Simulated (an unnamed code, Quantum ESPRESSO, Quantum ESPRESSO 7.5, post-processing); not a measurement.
## Screening and band shifts of F-GaN-H chair, 1 layer

Aim: how F-GaN-H chair, 1 layer screens a field along its normal, and what the field does to its bands.

Method: plane-wave DFT, RPBE, GBRV ultrasoft pseudopotentials made under PBE (geometry and cross-check by the unnamed code with PAW datasets; geometry under PBE), in Quantum ESPRESSO 7.5.

Report form: the programs' logs are mostly left out.

## 1. Starting point

The cell holds 4 atoms: 1 H, 1 N, 1 Ga and 1 F. Cell: a = 3.184 Å, b = 3.184 Å, c = 20.453 Å, α = 90.0°, β = 90.0°, γ = 120.0°. Vacuum lies along c.

This sheet is a model structure: its symmetry is held, and its stability is not tested here.

## 2. Geometry from the unnamed code

A relaxation in the unnamed code fixes the structure of this slab for the runs on it.

input.yaml

```yaml
crystal:
  lattice:
    - [3.1845, 0.0, 0.0]
    - [-1.59225, 2.7578578984, 0.0]
    - [0.0, 0.0, 20.4533333333]
  atoms:
    - { symbol: H, position: [0.6666666667, 0.3333333333, 0.4155801825] }
    - { symbol: "N", position: [0.6666666667, 0.3333333333, 0.4654498044] }
    - { symbol: Ga, position: [0.3333333333, 0.6666666667, 0.4969035202] }
    - { symbol: F, position: [0.3333333333, 0.6666666667, 0.5844198175] }
kpoints:
  mp_grid: { grid: [12, 12, 1] }
hamiltonian:
  xc: pbe
scf:
  occupations: { method: fermi_dirac, width: 0.05 }
  convergence: { dr2_threshold: 1.0e-08 }
efield:
  axis: 3
  dipole_correction: true
  ramp_position: 0.97
  ramp_width: 0.04
relax:
  f_tol: 0.01
  cell: { fix: [c, alpha, beta] }
output:
  write_potential: true
  write_density: true
  volumetric_format: npy
```

The run is started by

```bash
$ dft run input.yaml --threads 4 --pin off --max-ram 8192MiB --backend cpu --events-out ev --progress --plain --runs-dir out
```

It took 26 s on 4 threads of Arm Neoverse N1, shared host; peak memory 0.47 GiB; 95 s of CPU time.

The steps of the relaxation:

| step | energy less that of the first step (eV) | largest force component (eV/Å) | pressure (GPa) | volume (Å³) |
| --- | --- | --- | --- | --- |
| 1 | 0.0000 | 2.1169 | 0.67 | 179.63 |
| 2 | -0.0717 | 0.9702 | 0.27 | 183.87 |
| 3 | -0.0880 | 0.1114 | 0.10 | 187.57 |
| 4 | -0.0880 | 0.0082 | -0.01 | 187.88 |
| 5* | -0.0990 | 0.0085 | 0.08 | 187.88 |
| 6 | -0.0985 | 0.0072 | 0.01 | 188.71 |
| 7* | -0.0994 | 0.0071 | 0.01 | 188.71 |

Relaxation steps marked * repeat the geometry before them on a plane-wave basis chosen anew for their cell, so energy and pressure can jump there.

Forces are held to the 6 operations that the run works with; a distortion that breaks them can't arise in this run.

| cell as run | before | after | change |
| --- | --- | --- | --- |
| a (Å) | 3.184 | 3.264 | +2.5 % |
| b (Å) | 3.184 | 3.264 | +2.5 % |

The atoms that moved most (Å, along periodic axes as changes of fractional coordinates times the final cell, across vacuum about the mean position):

```
atom     dx     dy      dz  length
  F4  0.000  0.000  -0.029   0.029
 Ga3  0.000  0.000   0.027   0.027
```

Final coordinates:

```cif
data_structure
_symmetry_space_group_name_H-M 'P 1'
_symmetry_Int_Tables_number 1
_cell_length_a 3.2640
_cell_length_b 3.2640
_cell_length_c 20.4533
_cell_angle_alpha 90.000
_cell_angle_beta 90.000
_cell_angle_gamma 120.000
_cell_volume 188.71
loop_
_atom_site_label
_atom_site_type_symbol
_atom_site_fract_x
_atom_site_fract_y
_atom_site_fract_z
_atom_site_occupancy
H1 H 0.66667 0.33333 0.41549 1
N2 N 0.66667 0.33333 0.46566 1
Ga3 Ga 0.33333 0.66667 0.49821 1
F4 F 0.33333 0.66667 0.58300 1
```

Numbers from this step:

```
free energy                                                      : -4992.4186 eV
Fermi energy                                                     : -3.543 eV
gap by band count                                                : 2.330 eV
symmetry operations                                              : 6
dipole along the normal                                          : -0.3690 e·Å
vacuum level at the upper face over a Fermi level inside the gap : 9.766 eV
vacuum level at the lower face over a Fermi level inside the gap : 2.529 eV
```

## 3. Ground state: no field

The zero-field run is the reference. tefield and dipfield are on already, so that all runs share k-points and boundary.

Level of this step: plane-wave DFT, RPBE, GBRV ultrasoft pseudopotentials made under PBE (Quantum ESPRESSO 7.5). input_dft overrides the functional of the files.

f0.in

```
&control
  prefix = 'f0'
  outdir = './out'
  pseudo_dir = './pseudo'
  calculation = 'scf'
  tprnfor = .true.
  tefield = .true.
  dipfield = .true.
/
&system
  ibrav = 0
  nat = 4
  ntyp = 4
  ecutwfc = 40
  ecutrho = 200
  input_dft = 'rpbe'
  occupations = 'smearing'
  smearing = 'fd'
  degauss = 0.004
  edir = 3
  emaxpos = 0.97
  eopreg = 0.04
  eamp = 0.0
/
&electrons
  conv_thr = 1e-09
  mixing_beta = 0.4
  electron_maxstep = 120
  mixing_mode = 'plain'
/
ATOMIC_SPECIES
  H   1.0080  h_pbe_v1.4.uspp.F.UPF
  N   14.0070  n_pbe_v1.2.uspp.F.UPF
  Ga  69.7230  ga_pbe_v1.4.uspp.F.UPF
  F   18.9984  f_pbe_v1.4.uspp.F.UPF
CELL_PARAMETERS angstrom
  3.26401005795799 0.00000000000000 -0.00000000000000
  -1.63200502897899 2.82671562839953 0.00000000000000
  -0.00000000000000 -0.00000000000000 20.45333333330000
ATOMIC_POSITIONS crystal
  H   0.666666666667 0.333333333333 0.415488864226
  N   0.666666666667 0.333333333333 0.465659091300
  Ga  0.333333333333 0.666666666667 0.498210364057
  F   0.333333333333 0.666666666667 0.582995005018
K_POINTS automatic
  12 12 1 0 0 0
```

The run is started by

```bash
$ OMP_NUM_THREADS=1 mpirun -n 4 pw.x -nk 4 -in f0.in > f0.out
```

Numbers from this step:

```
free energy                          : -6606.6127 eV
Fermi energy                         : -3.374 eV
dipole along the normal              : -0.3746 e·Å
valence top, on the run's zero       : -4.543 eV
conduction bottom, on the run's zero : -2.280 eV
gap by band count                    : 2.263 eV
```

The run needed 12 iterations to bring the estimated error under 1e-09 Ry; the largest force on any atom, held or free, is 0.36 eV/Å.

## 4. Electrostatic potential

plot_num = 11 writes the bare and Hartree potential. It leaves out exchange and correlation, which fade slowly, so it flattens close to the surface.

f0.pot.in

```
&inputpp
  prefix = 'f0'
  outdir = './out'
  filplot = 'f0.pot.dat'
  plot_num = 11
/
```

The run is started by

```bash
$ OMP_NUM_THREADS=1 mpirun -n 4 pp.x -in f0.pot.in > f0.pot.out
```

Numbers from this step:

```
slope of the potential above                                          : 1.46e-5 eV/Å
upper vacuum line continued to the top atoms, over the valence top    : 10.98 eV
slope of the potential below                                          : -1.21e-5 eV/Å
lower vacuum line continued to the bottom atoms, over the valence top : 3.631 eV
vacuum level at the upper face over the valence top of the mesh       : 10.98 eV
vacuum level at the lower face over the valence top of the mesh       : 3.631 eV
```

The vacuum is flat to 0.1 meV/Å, so its level is well defined. Inside the slab the curve depends on the local part of the pseudopotentials; only the vacuum level has a meaning of its own.

## 5. Bands along a path: no field

A bands run reads the converged density and follows the path given under K_POINTS.

f0.bands.in is the input of step 3 with these lines changed:

```diff
@@ -1,7 +1,6 @@
 &control
-  prefix = 'f0'
+  prefix = 'f0.bands'
   outdir = './out'
   pseudo_dir = './pseudo'
-  calculation = 'scf'
-  tprnfor = .true.
+  calculation = 'bands'
   tefield = .true.
@@ -23,8 +22,9 @@
   eamp = 0.0
+  nbnd = 22
 /
 &electrons
-  conv_thr = 1e-09
+  conv_thr = 1e-07
   mixing_beta = 0.4
   electron_maxstep = 120
-  mixing_mode = 'plain'
+  mixing_mode = 'local-TF'
 /
@@ -44,3 +44,7 @@
   F   0.333333333333 0.666666666667 0.582995005018
-K_POINTS automatic
-  12 12 1 0 0 0
+K_POINTS crystal_b
+4
+  0.0000000000 0.0000000000 0.0000000000 14
+  0.5000000000 0.0000000000 0.0000000000 14
+  0.3333333333 0.3333333333 0.0000000000 14
+  0.0000000000 0.0000000000 0.0000000000 1
```

The run is started by

```bash
$ cp -r out/f0.save out/f0.bands.save
$ cp out/f0.xml out/f0.bands.xml
$ OMP_NUM_THREADS=1 mpirun -n 4 pw.x -nk 4 -in f0.bands.in > f0.bands.out
```

This step gave:

- conduction bottom, on the run's zero: -2.281 eV

Band numbers count within the set of bands kept for display. Electronic bands along the path, in eV, zero at the highest filled level of the SCF mesh; v1 is the highest filled band, c1 the lowest empty one:

```csv
point,v4,v3,v2,v1,c1,c2,c3,c4
Γ,-0.69,-0.69,0.00,0.00,2.26,3.64,4.47,6.07
halfway,-1.62,-1.30,-0.59,-0.09,3.64,5.02,5.83,7.06
M,-1.83,-1.73,-0.97,-0.17,5.56,6.56,7.19,8.07
halfway,-2.75,-1.66,-0.86,-0.36,6.45,6.92,7.63,8.34
K,-3.63,-1.66,-0.69,-0.63,7.52,7.90,8.00,8.00
halfway,-1.90,-1.54,-0.58,-0.21,4.04,5.45,6.31,7.34
Γ,-0.69,-0.69,0.00,0.00,2.26,3.64,4.47,6.07
```

Along this path the valence top lies at Γ and the conduction bottom at Γ.

## 6. SCF with pw.x: field 0.1 V/Å

eamp is the field in Hartree atomic units (1 a.u. = 51.42 V/Å). With dipfield on, it is the field in the vacuum beside an isolated sheet. The run starts from the density of the one before.

f1.in is the input of step 3 with these lines changed:

```diff
@@ -1,3 +1,3 @@
 &control
-  prefix = 'f0'
+  prefix = 'f1'
   outdir = './out'
@@ -22,3 +22,3 @@
   eopreg = 0.04
-  eamp = 0.0
+  eamp = 0.00194469
 /
@@ -29,2 +29,3 @@
   mixing_mode = 'plain'
+  startingpot = 'file'
 /
```

The run is started by

```bash
$ cp -r out/f0.save out/f1.save
$ OMP_NUM_THREADS=1 mpirun -n 4 pw.x -nk 4 -in f1.in > f1.out
```

Read from the output:

| Property | Result |
| --- | --- |
| free energy | -6606.5761 eV |
| Fermi energy | -3.376 eV |
| dipole along the normal | -0.3575 e·Å |
| valence top, on the run's zero | -4.505 eV |
| conduction bottom, on the run's zero | -2.401 eV |
| gap by band count | 2.104 eV |

The dipole goes from -0.3746 to -0.3575 e Å, 0.1711 e Å per V/Å.

## 7. Potential by pp.x

f1.pot.in

```
&inputpp
  prefix = 'f1'
  outdir = './out'
  filplot = 'f1.pot.dat'
  plot_num = 11
/
```

The run is started by

```bash
$ OMP_NUM_THREADS=1 mpirun -n 4 pp.x -in f1.pot.in > f1.pot.out
```

Numbers from this step:

| Item | Value |
| --- | --- |
| slope of the potential above | 0.1000 eV/Å |
| upper vacuum line continued to the top atoms, over the valence top | 10.96 eV |
| slope of the potential below | 0.09999 eV/Å |
| lower vacuum line continued to the bottom atoms, over the valence top | 3.605 eV |

The slope in the vacuum is 0.100 eV/Å for an applied 0.10 V/Å, as it should be.

## 8. Self-consistent run: field 0.2 V/Å

f2.in is the input of step 6 with these lines changed:

```diff
@@ -1,3 +1,3 @@
 &control
-  prefix = 'f1'
+  prefix = 'f2'
   outdir = './out'
@@ -22,3 +22,3 @@
   eopreg = 0.04
-  eamp = 0.00194469
+  eamp = 0.00388938
 /
```

The run is started by

```bash
$ cp -r out/f0.save out/f2.save
$ OMP_NUM_THREADS=1 mpirun -n 4 pw.x -nk 4 -in f2.in > f2.out
```

Read from the output:

* free energy: -6606.5412 eV
* Fermi energy: -3.431 eV
* dipole along the normal: -0.3402 e·Å
* valence top, on the run's zero: -4.466 eV
* conduction bottom, on the run's zero: -2.554 eV
* gap by band count: 1.912 eV

The dipole goes from -0.3746 to -0.3402 e Å, 0.1722 e Å per V/Å.

## 9. Electrostatic potential

f2.pot.in

```
&inputpp
  prefix = 'f2'
  outdir = './out'
  filplot = 'f2.pot.dat'
  plot_num = 11
/
```

The run is started by

```bash
$ OMP_NUM_THREADS=1 mpirun -n 4 pp.x -in f2.pot.in > f2.pot.out
```

Numbers from this step:

```
slope of the potential above                                          : 0.2000 eV/Å
upper vacuum line continued to the top atoms, over the valence top    : 10.94 eV
slope of the potential below                                          : 0.2000 eV/Å
lower vacuum line continued to the bottom atoms, over the valence top : 3.582 eV
```

The slope in the vacuum is 0.200 eV/Å for an applied 0.20 V/Å, as it should be.

## 10. Bands along a path: field 0.2 V/Å

f2.bands.in is the input of step 5 with these lines changed:

```diff
@@ -1,3 +1,3 @@
 &control
-  prefix = 'f0.bands'
+  prefix = 'f2.bands'
   outdir = './out'
@@ -21,3 +21,3 @@
   eopreg = 0.04
-  eamp = 0.0
+  eamp = 0.00388938
   nbnd = 22
```

The run is started by

```bash
$ cp -r out/f2.save out/f2.bands.save
$ cp out/f2.xml out/f2.bands.xml
$ OMP_NUM_THREADS=1 mpirun -n 4 pw.x -nk 4 -in f2.bands.in > f2.bands.out
```

Band numbers count within the set of bands kept for display. The electronic bands at the labelled points (eV, zero at the highest filled level of the SCF mesh; v1 is the highest filled band, c1 the lowest empty one):

| point | v4 | v3 | v2 | v1 | c1 | c2 | c3 | c4 |
| --- | --- | --- | --- | --- | --- | --- | --- | --- |
| Γ | -0.75 | -0.75 | 0.00 | 0.00 | 1.91 | 2.74 | 3.85 | 5.29 |
| halfway | -1.61 | -1.37 | -0.57 | -0.08 | 3.20 | 4.03 | 5.41 | 6.37 |
| M | -1.91 | -1.72 | -0.95 | -0.16 | 5.41 | 6.29 | 6.82 | 7.34 |
| halfway | -2.82 | -1.65 | -0.84 | -0.34 | 6.23 | 6.65 | 7.36 | 7.71 |
| K | -3.70 | -1.65 | -0.66 | -0.61 | 7.23 | 7.64 | 7.78 | 7.93 |
| halfway | -1.95 | -1.55 | -0.56 | -0.19 | 3.58 | 4.43 | 5.92 | 6.70 |
| Γ | -0.75 | -0.75 | 0.00 | 0.00 | 1.91 | 2.74 | 3.85 | 5.29 |

Upper empty bands that drop with the field can be states of the vacuum, held by the sawtooth; they depend on the cell's width.

Along this path the valence top lies at Γ and the conduction bottom at Γ.

## 11. Self-consistent run: field 0.3 V/Å

f3.in is the input of step 8 with these lines changed:

```diff
@@ -1,3 +1,3 @@
 &control
-  prefix = 'f2'
+  prefix = 'f3'
   outdir = './out'
@@ -22,3 +22,3 @@
   eopreg = 0.04
-  eamp = 0.00388938
+  eamp = 0.00583407
 /
```

The run is started by

```bash
$ cp -r out/f0.save out/f3.save
$ OMP_NUM_THREADS=1 mpirun -n 4 pw.x -nk 4 -in f3.in > f3.out
```

This step gave:

| Item | Value |
| --- | --- |
| free energy | -6606.5081 eV |
| Fermi energy | -3.523 eV |
| dipole along the normal | -0.3227 e·Å |
| valence top, on the run's zero | -4.427 eV |
| conduction bottom, on the run's zero | -2.773 eV |
| gap by band count | 1.654 eV |

The dipole goes from -0.3746 to -0.3227 e Å, 0.1729 e Å per V/Å.

## 12. Electrostatic potential

f3.pot.in

```
&inputpp
  prefix = 'f3'
  outdir = './out'
  filplot = 'f3.pot.dat'
  plot_num = 11
/
```

The run is started by

```bash
$ OMP_NUM_THREADS=1 mpirun -n 4 pp.x -in f3.pot.in > f3.pot.out
```

This step gave:

```
slope of the potential above                                          : 0.3000 eV/Å
upper vacuum line continued to the top atoms, over the valence top    : 10.92 eV
slope of the potential below                                          : 0.3000 eV/Å
lower vacuum line continued to the bottom atoms, over the valence top : 3.560 eV
```

The slope in the vacuum is 0.300 eV/Å for an applied 0.30 V/Å, as it should be.

Each curve counts from the valence top of its own run.

The runs together. Potential energy against z:

| z (Å) | potential at 0 V/Å (eV) | potential at 0.1 V/Å (eV) | potential at 0.2 V/Å (eV) | potential at 0.3 V/Å (eV) |
| --- | --- | --- | --- | --- |
| 0 | 5.47 | 5.02 | 4.57 | 4.13 |
| 1 | 3.63 | 2.86 | 2.08 | 1.31 |
| 2 | 3.63 | 2.96 | 2.28 | 1.61 |
| 3 | 3.63 | 3.06 | 2.48 | 1.91 |
| 4 | 3.63 | 3.16 | 2.68 | 2.21 |
| 5 | 3.63 | 3.26 | 2.88 | 2.51 |
| 6 | 3.63 | 3.35 | 3.08 | 2.81 |
| 7 | 3.60 | 3.42 | 3.24 | 3.07 |
| 8 | 2.98 | 2.88 | 2.79 | 2.70 |
| 9 | 0.395 | 0.344 | 0.291 | 0.239 |
| 10 | -11.2 | -11.2 | -11.3 | -11.3 |
| 11 | 1.76 | 1.75 | 1.75 | 1.74 |
| 12 | 2.13 | 2.15 | 2.18 | 2.20 |
| 13 | 10.8 | 10.9 | 10.9 | 11.0 |
| 14 | 11.0 | 11.2 | 11.4 | 11.5 |
| 15 | 11.0 | 11.3 | 11.6 | 11.8 |
| 16 | 11.0 | 11.4 | 11.8 | 12.1 |
| 17 | 11.0 | 11.5 | 12.0 | 12.4 |
| 18 | 11.0 | 11.6 | 12.2 | 12.7 |
| 19 | 11.0 | 11.7 | 12.4 | 13.0 |
| 20 | 9.54 | 9.99 | 10.4 | 10.9 |

## 13. Band structure: field 0.3 V/Å

f3.bands.in is the input of step 10 with these lines changed:

```diff
@@ -1,3 +1,3 @@
 &control
-  prefix = 'f2.bands'
+  prefix = 'f3.bands'
   outdir = './out'
@@ -21,3 +21,3 @@
   eopreg = 0.04
-  eamp = 0.00388938
+  eamp = 0.00583407
   nbnd = 22
```

The run is started by

```bash
$ cp -r out/f3.save out/f3.bands.save
$ cp out/f3.xml out/f3.bands.xml
$ OMP_NUM_THREADS=1 mpirun -n 4 pw.x -nk 4 -in f3.bands.in > f3.bands.out
```

This step gave:

| Property | Result |
| --- | --- |
| valence top, on the run's zero | -4.428 eV |
| gap by band count | 1.655 eV |

Band numbers count within the set of bands kept for display. The electronic bands at the labelled points (eV, zero at the highest filled level of the SCF mesh; v1 is the highest filled band, c1 the lowest empty one):

```
  point     v4     v3     v2     v1    c1    c2    c3    c4
      Γ  -0.79  -0.79   0.00   0.00  1.65  2.27  3.57  4.94
halfway  -1.61  -1.41  -0.56  -0.07  2.88  3.55  5.14  6.10
      M  -1.95  -1.71  -0.94  -0.15  5.33  6.11  6.53  6.84
halfway  -2.86  -1.65  -0.83  -0.34  6.10  6.48  7.07  7.22
      K  -3.74  -1.64  -0.65  -0.60  7.08  7.49  7.63  7.90
halfway  -1.98  -1.56  -0.56  -0.19  3.27  3.94  5.63  6.48
      Γ  -0.79  -0.79   0.00   0.00  1.65  2.27  3.57  4.94
```

Upper empty bands that drop with the field can be states of the vacuum, held by the sawtooth; they depend on the cell's width.

Along this path the valence top lies at Γ and the conduction bottom at Γ.

## 14. Density by pp.x

plot_num = 0 writes the valence density.

f0.rho.in

```
&inputpp
  prefix = 'f0'
  outdir = './out'
  filplot = 'f0.rho.dat'
  plot_num = 0
/
```

The run is started by

```bash
$ OMP_NUM_THREADS=1 mpirun -n 4 pp.x -in f0.rho.in > f0.rho.out
```

Numbers from this step:

```
electrons by integration : 32.00 e
```

Mean over planes. The valence density, planar mean by z:

| z (Å) | valence density, planar mean (e/Å³) |
| --- | --- |
| 6 | 8.0e-5 |
| 7 | 0.00150 |
| 8 | 0.0378 |
| 9 | 0.343 |
| 10 | 2.47 |
| 11 | 0.168 |
| 12 | 0.945 |
| 13 | 0.0212 |
| 14 | 3.3e-4 |
| 15 | 4.4e-6 |

Valence density in the ca plane at fractional y = 0.333, with atoms of H and N within 0.2 Å of it. It is the smooth field of the valence electrons, not physical close to the nuclei.

Ten steps, logarithmic in the rise over the least value, from '0' (0.0 e/Å³) to '9' (3.2 e/Å³), each cell a mean:
```
00000000000000001235677532222100000000000000
00000000000000001467999742111000000000000000
00000000000000002588999742100000000000000000
00000000000000001367898642111000000000000000
00000000000000000234666532222110000000000000
00000000000000000012345543344310000000000000
00000000000000000012344543444310000000000000
00000000000000000112445443333210000000000000
```
Columns run along c (16.0 Å, from fractional 0.09 to 0.87 of the cell), rows up along a (3.3 Å). Atoms in or near the plane, at fractional coordinates: H at (0.42, 0.67), N at (0.47, 0.67).

The density integrates to 32.000 electrons, as the 32 of the input ask.

## 15. Valence density

f2.rho.in

```
&inputpp
  prefix = 'f2'
  outdir = './out'
  filplot = 'f2.rho.dat'
  plot_num = 0
/
```

The run is started by

```bash
$ OMP_NUM_THREADS=1 mpirun -n 4 pp.x -in f2.rho.in > f2.rho.out
```

## 16. Charge moved by a field of 0.2 V/Å

Numbers from this step:

| Quantity | Value |
| --- | --- |
| largest charge moved across a plane | 0.001017 e/Å² |
| dipole step | -0.6755 eV |

The planar mean oscillates, so the rows of the table below give means over windows of 1 Å about each position, cut where the curve ends. Its maxima inside the range that stand out by 2 % of the span (Å: e/Å³): 8.3: 7.2e-4, 9.5: 3.5e-4, 11.1: 3.3e-4, 11.9: -1.5e-4. Its minima: 9.2: 4.3e-5, 10.1: -6.0e-4, 11.7: -4.3e-4, 12.4: -7.7e-4.

The planar mean by z; means over each step:

z (Å), planar mean (e/Å³) and a bar from the least value:
```
        2    0.00000 #############
        3    0.00000 #############
        4    0.00000 #############
        5    0.00000 #############
        6    0.00002 ##############
        7    0.00012 #################
        8    0.00054 ##############################
        9    0.00028 ######################
       10   -0.00025 ######
       11    0.00009 ################
       12   -0.00043 
       13   -0.00035 ###
       14   -0.00003 ############
       15    0.00000 #############
       16    0.00000 #############
```

Table of running integral, electrons below z by z:

z (Å), running integral, electrons below z (e/Å²) and a bar:
```
        3    0.00000 
        4    0.00000 
        5    0.00000 
        6    0.00001 
        7    0.00007 ##
        8    0.00038 ############
        9    0.00089 #############################
       10    0.00092 ##############################
       11    0.00072 #######################
       12    0.00065 #####################
       13    0.00010 ###
       14    0.00000 
       15    0.00000 
       16    0.00000
```

(Continued in part 2 of 2.)

[Logs are printed without paths, hosts, clocks, repeated set-up lines and the standing remarks that a program may print on its own settings, such as how far it seeks lower states.]

[Hosts, paths, dates, database ids (printed as entryN), source tags and the programs' standing remarks are cut or masked in the printed files.]

[Maps of the electrostatic potential energy from the unnamed code leave out the sawtooth potential of an applied field or a dipole correction, so their vacuum need not be flat; planar profiles and work functions include it.]
